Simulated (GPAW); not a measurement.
Records of electronic-structure calculations.

## Work function of 2H-WS2 monolayer at several levels

The cell holds 3 atoms: 2 S and 1 W. Its edges and angles: a = 3.185 Å, b = 3.185 Å, c = 17.144 Å, α = 90.0°, β = 90.0°, γ = 120.0°. Vacuum lies along c.

```
method                                                                           : GPAW, PAW setups; slab in vacuum (and 2 further levels or steps)
program                                                                          : GPAW 26.7.0
settings of one run                                                              : mode pw, cutoff 400 eV, PBE, k mesh (12, 12), fermi-dirac smearing, smearing width 0.05 eV, nbands 160, dipole on, probe 4.8 Å, vac 7 Å
cost                                                                             : 10 runs, 7.7 min in all on 1 thread of Arm Neoverse V2, shared host (the runs of this entry)
notes                                                                            : Work functions of a gapped slab move with the place of the Fermi level in the gap; over the runs without a planted fault the highest filled level on the mesh lies 5.63 (revPBE) to 6.14 eV (vdW-DF2) under the upper vacuum level. The layer’s cell and atoms come from the relaxation; spin-orbit coupling and temperature are left out.
work function, both faces (Fermi level placed in the gap by the smearing)        : 4.80 eV
ionisation energy from the upper face (highest filled level on the mesh)         : 5.73 eV
electron affinity from the upper face (lowest empty Kohn-Sham level on the mesh) : 3.91 eV
dipole along the normal                                                          : -1.9e-4 e Å
```

With plane waves and PBE the ionisation energy from the upper face is 5.73 eV and the Kohn-Sham electron affinity 3.91 eV. The levels nearest the Fermi level on the mesh lie 1.82 eV apart, so the slab is gapped there: the smearing puts the Fermi level inside the gap, and from either face the ionisation energy is the work function plus 0.92 eV. Both are Kohn-Sham levels on the mesh, and semilocal gaps are too small, so the affinity tends to come out too large and the ionisation energy too small.

[Logs are printed without paths, hosts, clocks, repeated set-up lines and the standing remarks that a program may print on its own settings, such as how far it seeks lower states.]

[Hosts, paths, dates, database ids (printed as entryN), source tags and the programs' standing remarks are cut or masked in the printed files.]
